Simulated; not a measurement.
Computed results, one entry a study.

### LiF (model cell, started as zinc blende): from the cell to its phonons

Symmetry: F-43m, No. 216, cubic system. The conventional cell has a = 4.311 Å, b = 4.311 Å, c = 4.311 Å, α = 90.00°, β = 90.00°, γ = 90.00°. Li has 4 F at 1.87 Å nearest. Nearest to F lie 4 Li at 1.87 Å. Farther neighbours and most contacts between anions are not listed.

```xyz
2
Lattice="0.0000 2.1556 2.1556 2.1556 0.0000 2.1556 2.1556 2.1556 0.0000" Properties=species:S:1:pos:R:3 pbc="T T T"
Li    0.0000    0.0000    0.0000
F     1.0778    1.0778    1.0778
```

| Quantity | Value |
| --- | --- |
| method | DFT PBEsol, scalar-relativistic, plane waves, PAW |
| program | unnamed code |
| settings of one run | cutoff 420 eV, 8×8×8 k-mesh, 4×4×4 q-mesh, fixed occupations |
| cost | 5 runs, 1.8 min in all on 4 threads of Arm Neoverse N1, shared host (the runs of this entry) |
| notes | The structure was built from a prototype and need not be the compound’s stable phase. The program’s warnings: phonon interpolation lacks quadrupole term. The program warns that the interpolation holds no quadrupole term, so branches close to Γ can be off in this crystal. The starting cell was built on a prototype and not taken from a measurement, so the phase need not exist. With the macroscopic field of the longitudinal modes the top of the zone-centre spectrum lies at 657 cm⁻¹, against 431 cm⁻¹ without it. Averaged over orientations, the strongest Raman line at 532 nm and 300 K is at 431 cm⁻¹, among the modes without the field; their longitudinal partners can be Raman active too. These are harmonic frequencies at zero temperature: anharmonic shifts, linewidths and thermal expansion are left out. |
| space group after relaxation (within 0.01 Å) | F-43m |
| volume per atom | 10.0 Å³ |
| gap on the k-mesh | 7.67 eV |
| highest optical mode at the zone centre (no LO-TO term) | 431 cm⁻¹ |
| top of the zone-centre spectrum with the field | 657 cm⁻¹ |
| lowest optical zone-centre mode | 431 cm⁻¹ |
| mean high-frequency dielectric constant | 1.90 |
| mean static dielectric constant | 4.42 |
| largest Born charge (third of the trace) | 0.984 e |
| lowest mode on the q mesh (acoustic modes at Γ apart) | 85.4 cm⁻¹ |
| highest frequency on the path or at a solved wavevector | 657 cm⁻¹ |
| zero-point energy per atom | 64.3 meV |
| heat capacity at 300 K | 19.5 J/(mol atoms K) |
| vibrational entropy at 300 K | 18.5 J/(mol atoms K) |
| Debye temperature (second moment) | 701 K |
| imaginary modes on the 4×4×4 q mesh | none |

The structure is a minimum as far as tested: no mode is imaginary at the 8 irreducible wavevectors of the 4×4×4 mesh, and the softest away from the acoustic zeros lies at 85 cm⁻¹. Without the field, the optical modes at Γ form one degenerate level at 431 cm⁻¹.

[Logs are printed without paths, hosts, clocks, repeated set-up lines and the standing remarks that a program may print on its own settings, such as how far it seeks lower states.]

[Hosts, paths, dates, database ids (printed as entryN), source tags and the programs' standing remarks are cut or masked in the printed files.]
